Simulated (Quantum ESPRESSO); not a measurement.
## Strain and the band edges of KCuBr2 (invented, CuAu-ordered zincblende type)

Aim: how do the band edges of KCuBr2 (invented, CuAu-ordered zincblende type) move and split under small strains? The cell was relaxed beforehand at this level; its volume lies 12.5 % under that of the starting entry.

Main program and level: Quantum ESPRESSO 7.5; DFT PBEsol, scalar-relativistic, plane waves, GBRV ultrasoft pseudopotentials.

## 1. The structure

Symmetry: P-4m2, No. 115, tetragonal system. Conventional cell: a = 4.331 Å, b = 4.331 Å, c = 6.758 Å, α = 90.00°, β = 90.00°, γ = 90.00°. Nearest to K lie 4 Br at 3.09 Å. Cu has 4 Br at 2.46 Å nearest. Nearest to Br lie 2 Cu at 2.46 Å and 2 K at 3.09 Å. Farther neighbours and most contacts between anions are not listed.

## 2. Ground state

The self-consistent density of the unstrained cell, on which its band runs build.

scf.in reads:

```
 &control
    calculation='scf',
    prefix='x',
    outdir='./tmp',
    pseudo_dir='./pseudo',
    tprnfor=.true.,
    tstress=.true.,
 /
 &system
    ibrav=0,
    nat=4,
    ntyp=3,
    ecutwfc=45.0,
    ecutrho=270.0,
    occupations='fixed',
    nbnd=23,
 /
 &electrons
    conv_thr=1.0d-12,
    mixing_beta=0.7,
    electron_maxstep=100,
 /
ATOMIC_SPECIES
 K      39.0983  K.upf
 Cu     63.5460  Cu.upf
 Br     79.9040  Br.upf
CELL_PARAMETERS angstrom
     4.331006097    0.000000000    0.000000000
     0.000000000    4.331006097    0.000000000
     0.000000000    0.000000000    6.757714634
ATOMIC_POSITIONS crystal
 K      0.000000000   0.000000000   0.000000000
 Cu     0.500000000   0.500000000   0.500000000
 Br     0.000000000   0.500000000   0.326277765
 Br     0.500000000   0.000000000   0.673722235
K_POINTS automatic
 6 6 4 0 0 0
```

On the command line:

```
OMP_NUM_THREADS=1 mpirun -n 4 pw.x -nk 4 -in scf.in > scf.out
```

The program printed:

```text
Program PWSCF v.7.5

     This program is part of the open-source Quantum ESPRESSO suite
     for quantum simulation of materials; please cite
         "P. Giannozzi et al., J. Phys.:Condens. Matter 21 395502 (2009);
         "P. Giannozzi et al., J. Phys.:Condens. Matter 29 465901 (2017);
         "P. Giannozzi et al., J. Chem. Phys. 152 154105 (2020);
     in publications or presentations arising from this work. More details at

     Message from routine setup:
[...]
Total force =     0.000023     Total SCF correction =     0.000001

     Computing stress (Cartesian axis) and pressure

          total   stress  (Ry/bohr**3)                   (kbar)     P=       -0.42
  -0.00000424   0.00000000   0.00000000           -0.62        0.00        0.00
   0.00000000  -0.00000424   0.00000000            0.00       -0.62        0.00
   0.00000000   0.00000000  -0.00000008            0.00        0.00       -0.01

     Writing all to output data dir ./tmp/x.save/ :
     XML data file, charge density, pseudopotentials, collected wavefunctions

   JOB DONE.
[key lines of the parts left out:]
!    total energy              =    -541.70816140 Ry
convergence has been achieved in  23 iterations
```

Elapsed: 44 s, on 4 MPI ranks of Arm Neoverse V2, shared host; peak memory 0.14 GiB; 2.9 min of CPU time.

Numbers from this step:

```yaml
free_energy: -7370.3150 eV
energy_per_atom: -1842.5788 eV
volume_per_atom: 31.69 Å³
pressure: -0.04167 GPa
gap_on_the_ground_state_mesh: 1.256 eV
```

At this level the gap is 1.26 eV on the k-mesh of the self-consistent run, which can miss the band edges.

## 3. Effective masses

The curvature is taken from levels at small steps around each extremum, in 13 directions and at two step lengths.

bands.in reads:

```
 &control
  verbosity = 'high'
    calculation='bands',
    prefix='x',
    outdir='./tmp',
    pseudo_dir='./pseudo',
 /
 &system
  nbnd = 31
    ibrav=0,
    nat=4,
    ntyp=3,
    ecutwfc=45.0,
    ecutrho=270.0,
    occupations='fixed',
 /
 &electrons
  diago_full_acc = .true.
  diago_thr_init = 1.0d-9
    conv_thr=1.0d-12,
    mixing_beta=0.7,
    electron_maxstep=100,
 /
ATOMIC_SPECIES
 K      39.0983  K.upf
 Cu     63.5460  Cu.upf
 Br     79.9040  Br.upf
CELL_PARAMETERS angstrom
     4.331006097    0.000000000    0.000000000
     0.000000000    4.331006097    0.000000000
     0.000000000    0.000000000    6.757714634
ATOMIC_POSITIONS crystal
 K      0.000000000   0.000000000   0.000000000
 Cu     0.500000000   0.500000000   0.500000000
 Br     0.000000000   0.500000000   0.326277765
 Br     0.500000000   0.000000000   0.673722235
K_POINTS crystal
 159
   0.000000000  0.000000000  0.000000000 1
   0.005514408  0.000000000  0.000000000 1
   0.000000000  0.005514408  0.000000000 1
   0.000000000  0.000000000  0.008604190 1
   0.003899275  0.003899275  0.000000000 1
   0.003899275 -0.003899275  0.000000000 1
   0.003899275  0.000000000  0.006084081 1
   0.003899275  0.000000000 -0.006084081 1
      [... 151 more points cut here ...]
```

On the command line:

```
OMP_NUM_THREADS=1 mpirun -n 4 pw.x -nk 4 -in bands.in > bands.out
```

The program printed:

```text
[banner, memory and clock lines left out]
Program PWSCF v.7.5

     Atomic positions and unit cell read from directory:
     ./tmp/x.save/

     Message from routine setup:
     using ibrav=0 with symmetry is DISCOURAGED, use correct ibrav instead

     G-vector sticks info

     bravais-lattice index     =            0
     lattice parameter (alat)  =       8.1844  a.u.
     unit-cell volume          =     855.4094 (a.u.)^3
     number of atoms/cell      =            4
     number of atomic types    =            3
     number of electrons       =        42.00
[...]
8.9342  10.5890  11.3126  11.3131  11.5735  11.6343  11.6372

          k = 0.0000 0.0000 0.0055 (  4411 PWs)   bands (ev):

[...]
8.9335  10.5886  11.3120  11.3120  11.5763  11.6359  11.6359

     [... levels at further points cut ...]
          k =-0.4682-0.5318-0.3523 (  4341 PWs)   bands (ev):

[...]
-9.7774  -9.7578  -1.3932  -0.0676   0.0935   0.7079   0.7234   1.2386
     2.7731   2.7902   2.8028   3.2060   3.3409   8.1526   8.1784   8.2961
     9.5948  10.7437  10.8367  11.4358  11.6345  12.4286  12.9817

     XML data file, pseudopotentials, collected wavefunctions
```

The job ended after 2.5 min (4 MPI ranks; peak memory 0.11 GiB).

This step gave:

```
gap                             : 1.214 eV
least direct gap at the extrema : 1.266 eV
```

Principal masses from central differences at 0.008 and 0.03 1/Å; none where several bands meet, where no mass tensor could be fitted or where the gap at the point is too small for a parabola; 0.04 and 0.08 1/Å away from Γ, extrapolated to zero step, since the plane-wave count jumps with k. Band extrema:

```
      band     point      k1      k2    k3  valleys in the zone  degeneracy  E - E_VBM (eV)  direct gap there (eV)  m1 (m_e)  m2 (m_e)  m3 (m_e)  DOS mass of one valley (m_e)  conductivity mass (m_e)  non-parabolicity (1/eV)
conduction         Γ       0       0     0                    1           1           1.214                  1.266     0.305     0.305     0.344                         0.318                    0.317                        -
   valence  Γ-M 0.16  0.0821  0.0821     0                    4           1               0                  1.533      1.69      1.78       4.2                          2.33                     2.16                        -
   valence         A    -0.5    -0.5  -0.5                    1           1         -0.5222                  4.826      6.17      9.18      9.18                          8.04                      7.9                        -
```

The refined gap is 1.214 eV, 41 meV under the value on the ground-state mesh, which misses an extremum.

## 4. Ground state of the strained cell: uniform, +1 %

Uniform scaling of the cell gives the volume potentials and the stiffness against it.

The cell differs from the one that the last finished run ended in (a 4.331 → 4.374 Å, b 4.331 → 4.374 Å, c 6.758 → 6.825 Å).

relax.in reads:

```
 &control
    calculation='relax',
    prefix='x',
    outdir='./tmp',
    pseudo_dir='./pseudo',
    tprnfor=.true.,
    tstress=.true.,
    forc_conv_thr=1.5d-04,
    etot_conv_thr=1.0d-06,
    nstep=40,
 /
 &system
    ibrav=0,
    nat=4,
    ntyp=3,
    ecutwfc=45.0,
    ecutrho=270.0,
    occupations='fixed',
    nbnd=23,
 /
 &electrons
    conv_thr=1.0d-10,
    mixing_beta=0.7,
    electron_maxstep=100,
 /
 &ions
 /
ATOMIC_SPECIES
 K      39.0983  K.upf
 Cu     63.5460  Cu.upf
 Br     79.9040  Br.upf
CELL_PARAMETERS angstrom
     4.374316158    0.000000000    0.000000000
     0.000000000    4.374316158    0.000000000
     0.000000000    0.000000000    6.825291780
ATOMIC_POSITIONS crystal
 K      0.000000000   0.000000000   0.000000000
 Cu     0.500000000   0.500000000   0.500000000
 Br     0.000000000   0.500000000   0.326277765
 Br     0.500000000   0.000000000   0.673722235
K_POINTS automatic
 4 4 4 0 0 0
```

On the command line:

```
OMP_NUM_THREADS=1 mpirun -n 4 pw.x -nk 4 -in relax.in > relax.out
```

The program printed:

```text
[banner, memory and clock lines left out]
Program PWSCF v.7.5

     Message from routine setup:
     using ibrav=0 with symmetry is DISCOURAGED, use correct ibrav instead

     G-vector sticks info

     bravais-lattice index     =            0
     lattice parameter (alat)  =       8.2663  a.u.
     unit-cell volume          =     881.3292 (a.u.)^3
     number of atoms/cell      =            4
     number of atomic types    =            3
     number of electrons       =        42.00
[...]
bfgs converged in   7 scf cycles and   6 bfgs steps
     (criteria: energy <  1.0E-06 Ry, force <  1.5E-04 Ry/Bohr)

     End of BFGS Geometry Optimization

     Final energy             =    -541.7073292042 Ry

     File ./tmp/x.bfgs deleted, as requested
Begin final coordinates

ATOMIC_POSITIONS (crystal)
[...]
Br               0.0000000000        0.5000000000        0.3278909387
Br               0.5000000000        0.0000000000        0.6721090613
End final coordinates

     XML data file, charge density, pseudopotentials, collected wavefunctions
[key lines of the parts left out:]
!    total energy              =    -541.70732920 Ry
convergence has been achieved in  15 iterations
```

Run time: 2.1 min. Hardware: 4 MPI ranks; peak memory 0.15 GiB; 8.5 min of CPU time.

Relaxation path:

```
step  energy less that of the first step (eV)  largest force (eV/Å)
   1                                   0.0000                0.0510
   2                                  -0.0001                0.0460
   3                                  -0.0002                0.0408
   4                                  -0.0003                0.0328
   5                                  -0.0005                0.0208
   6                                  -0.0006                0.0027
   7                                  -0.0006                0.0001
```

The atoms that moved most (Å):

```
atom     dx     dy      dz  length
 Br3  0.000  0.000   0.011   0.011
 Br4  0.000  0.000  -0.011   0.011
```

The relaxed structure:

```xyz
4
Lattice="4.3743 0.0000 0.0000 0.0000 4.3743 0.0000 0.0000 0.0000 6.8253" Properties=species:S:1:pos:R:3 pbc="T T T"
K     0.0000    0.0000    0.0000
Cu    2.1872    2.1872    3.4126
Br    0.0000    2.1872    2.2380
Br    2.1872    0.0000    4.5873
```

A gap read on the k-mesh alone can miss the band edges.

## 5. Strained cell: uniform, +1 %

The levels at the band extrema in this cell.

bands.in reads:

```
 &control
  verbosity = 'high'
    calculation='bands',
    prefix='x',
    outdir='./tmp',
    pseudo_dir='./pseudo',
 /
 &system
  nbnd = 28
    ibrav=0,
    nat=4,
    ntyp=3,
    ecutwfc=45.0,
    ecutrho=270.0,
    occupations='fixed',
 /
 &electrons
  diago_full_acc = .true.
  diago_thr_init = 1.0d-9
    conv_thr=1.0d-10,
    mixing_beta=0.7,
    electron_maxstep=100,
 /
 ATOMIC_SPECIES
 K      39.0983  K.upf
 Cu     63.5460  Cu.upf
 Br     79.9040  Br.upf
CELL_PARAMETERS angstrom
     4.374316158    0.000000000    0.000000000
     0.000000000    4.374316158    0.000000000
     0.000000000    0.000000000    6.825291780
ATOMIC_POSITIONS crystal
 K      0.000000000   0.000000000   0.000000000
 Cu     0.500000000   0.500000000   0.500000000
 Br     0.000000000   0.500000000   0.327890939
 Br     0.500000000   0.000000000   0.672109061
K_POINTS crystal
 3
   0.000000000  0.000000000  0.000000000 1
  -0.082134001 -0.082134001  0.000000000 1
  -0.082134001  0.082134001  0.000000000 1
```

On the command line:

```
OMP_NUM_THREADS=1 mpirun -n 4 pw.x -nk 4 -in bands.in > bands.out
```

The program printed:

```text
[banner, memory and clock lines left out]
Program PWSCF v.7.5

     Atomic positions and unit cell read from directory:
     ./tmp/x.save/

     Message from routine setup:
     using ibrav=0 with symmetry is DISCOURAGED, use correct ibrav instead

     Message from routine divide_et_impera:
     suboptimal parallelization: some nodes have no k-points

     G-vector sticks info

     bravais-lattice index     =            0
     lattice parameter (alat)  =       8.2663  a.u.
     unit-cell volume          =     881.3292 (a.u.)^3
     number of atoms/cell      =            4
[...]
-10.1213  -9.8620  -0.4972  -0.1167  -0.1167   0.3991   1.0700   1.0700
     2.6344   2.7755   3.5571   3.5571   3.5831   4.8036   6.8031   8.1907
     8.6239  10.2595  10.9962  10.9962

          k =-0.0821-0.0821 0.0000 (  4499 PWs)   bands (ev):

[...]
8.6871  10.1762  10.7149  10.9444

          k =-0.0821 0.0821 0.0000 (  4499 PWs)   bands (ev):

[...]
-10.1203  -9.8705  -0.5557  -0.1372  -0.1245   0.4043   0.9599   1.0951
     2.6649   2.7648   3.4016   3.4602   3.6391   5.1140   7.0013   8.3070
     8.6871  10.1762  10.7149  10.9444

     XML data file, pseudopotentials, collected wavefunctions
```

It took 4.3 s on 4 MPI ranks; peak memory 0.15 GiB; 17 s of CPU time.

From the highest filled level of the list; bands 1 to 21 are filled. Levels at the listed points:

```
     k1       k2  k3  band 19 (eV)  band 20 (eV)  band 21 (eV)  band 22 (eV)  band 23 (eV)  band 24 (eV)
      0        0   0       -0.0821       -0.0821        -0.056         1.165         3.164         4.552
-0.0821  -0.0821   0       -0.2375       -0.1789             0         1.475         3.362         4.668
-0.0821   0.0821   0       -0.2375       -0.1789             0         1.475         3.362         4.668
```

## 6. Ground state of the strained cell: uniform, -1 %

The same strain reversed: the difference of the two runs gives the linear term.

The cell differs from the one that the last finished run ended in (a 4.374 → 4.288 Å, b 4.374 → 4.288 Å, c 6.825 → 6.690 Å).

relax.in: that of step 4 with these lines changed.

```diff
@@ -32,5 +32,5 @@
 CELL_PARAMETERS angstrom
-     4.374316158    0.000000000    0.000000000
-     0.000000000    4.374316158    0.000000000
-     0.000000000    0.000000000    6.825291780
+     4.287696036    0.000000000    0.000000000
+     0.000000000    4.287696036    0.000000000
+     0.000000000    0.000000000    6.690137488
 ATOMIC_POSITIONS crystal
```

On the command line:

```
OMP_NUM_THREADS=1 mpirun -n 4 pw.x -nk 4 -in relax.in > relax.out
```

The program printed:

```text
[banner, memory and clock lines left out]
Program PWSCF v.7.5

     Message from routine setup:
     using ibrav=0 with symmetry is DISCOURAGED, use correct ibrav instead

     G-vector sticks info

     bravais-lattice index     =            0
     lattice parameter (alat)  =       8.1026  a.u.
     unit-cell volume          =     830.0029 (a.u.)^3
     number of atoms/cell      =            4
     number of atomic types    =            3
     number of electrons       =        42.00
[...]
bfgs converged in   7 scf cycles and   6 bfgs steps
     (criteria: energy <  1.0E-06 Ry, force <  1.5E-04 Ry/Bohr)

     End of BFGS Geometry Optimization

     Final energy             =    -541.7066490796 Ry

     File ./tmp/x.bfgs deleted, as requested
Begin final coordinates

ATOMIC_POSITIONS (crystal)
[...]
Br               0.0000000000        0.5000000000        0.3247626730
Br               0.5000000000        0.0000000000        0.6752373270
End final coordinates

     XML data file, charge density, pseudopotentials, collected wavefunctions
[key lines of the parts left out:]
!    total energy              =    -541.70664908 Ry
convergence has been achieved in   1 iterations
```

Elapsed: 1.8 min, on 4 MPI ranks; peak memory 0.15 GiB.

The steps of the relaxation:

```
step  energy less that of the first step (eV)  largest force (eV/Å)
   1                                   0.0000                0.0564
   2                                  -0.0001                0.0498
   3                                  -0.0002                0.0428
   4                                  -0.0004                0.0321
   5                                  -0.0005                0.0162
   6                                  -0.0006                0.0001
   7                                  -0.0006                0.0000
```

The atoms that moved most (Å):

```
atom     dx     dy      dz  length
 Br4  0.000  0.000   0.010   0.010
 Br3  0.000  0.000  -0.010   0.010
```

The relaxed structure:

```
K Cu Br
1.0
     4.28770    0.00000    0.00000
     0.00000    4.28770    0.00000
     0.00000    0.00000    6.69014
K Cu Br
1 1 2
Direct
  0.00000 0.00000 0.00000
  0.50000 0.50000 0.50000
  0.00000 0.50000 0.32476
  0.50000 0.00000 0.67524
```

First to last step the energy falls by 0.001 eV; the largest move, 0.010 Å, is that of Br4 and 1 other atom alike.

## 7. Strained cell: uniform, -1 %

bands.in: that of step 5 with these lines changed.

```diff
@@ -28,5 +28,5 @@
 CELL_PARAMETERS angstrom
-     4.374316158    0.000000000    0.000000000
-     0.000000000    4.374316158    0.000000000
-     0.000000000    0.000000000    6.825291780
+     4.287696036    0.000000000    0.000000000
+     0.000000000    4.287696036    0.000000000
+     0.000000000    0.000000000    6.690137488
 ATOMIC_POSITIONS crystal
@@ -34,4 +34,4 @@
  Cu     0.500000000   0.500000000   0.500000000
- Br     0.000000000   0.500000000   0.327890939
- Br     0.500000000   0.000000000   0.672109061
+ Br     0.000000000   0.500000000   0.324762673
+ Br     0.500000000   0.000000000   0.675237327
 K_POINTS crystal
```

On the command line:

```
OMP_NUM_THREADS=1 mpirun -n 4 pw.x -nk 4 -in bands.in > bands.out
```

The program printed:

```text
[banner, memory and clock lines left out]
Program PWSCF v.7.5

     Atomic positions and unit cell read from directory:
     ./tmp/x.save/

     Message from routine setup:
     using ibrav=0 with symmetry is DISCOURAGED, use correct ibrav instead

     Message from routine divide_et_impera:
     suboptimal parallelization: some nodes have no k-points

     G-vector sticks info

     bravais-lattice index     =            0
     lattice parameter (alat)  =       8.1026  a.u.
     unit-cell volume          =     830.0029 (a.u.)^3
     number of atoms/cell      =            4
[...]
-9.5075  -9.2284  -0.1984   0.2306   0.2306   0.7575   1.4667   1.4667
     3.0075   3.1712   4.0390   4.0390   4.0686   5.3738   7.2159   8.7844
     9.2826  10.9319  11.6399  11.6399

          k =-0.0821-0.0821 0.0000 (  4247 PWs)   bands (ev):

[...]
9.2672  10.8346  11.3053  11.5973

          k =-0.0821 0.0821 0.0000 (  4247 PWs)   bands (ev):

[...]
-9.5066  -9.2378  -0.2460   0.2079   0.2112   0.7638   1.3452   1.4925
     3.0418   3.1589   3.8761   3.9352   4.1150   5.7009   7.4392   8.9803
     9.2672  10.8346  11.3053  11.5973

     XML data file, pseudopotentials, collected wavefunctions
```

The job ended after 4.2 s (4 MPI ranks; peak memory 0.15 GiB).

From the highest filled level of the list; bands 1 to 21 are filled. Levels at the listed points:

```
     k1       k2  k3  band 19 (eV)  band 20 (eV)  band 21 (eV)  band 22 (eV)  band 23 (eV)  band 24 (eV)
      0        0   0       -0.0759       -0.0759       -0.0464         1.259         3.101          4.67
-0.0821  -0.0821   0       -0.2388       -0.1798             0         1.586         3.324         4.865
-0.0821   0.0821   0       -0.2388       -0.1798             0         1.586         3.324         4.865
```

[end of part 1 of 3]

[Launcher and loader lines and one remark on files are left out of these logs.]

[Logs are printed without paths, hosts, clocks, repeated set-up lines and the standing remarks that a program may print on its own settings, such as how far it seeks lower states.]

[Hosts, paths, dates, database ids (printed as entryN), source tags and the programs' standing remarks are cut or masked in the printed files.]
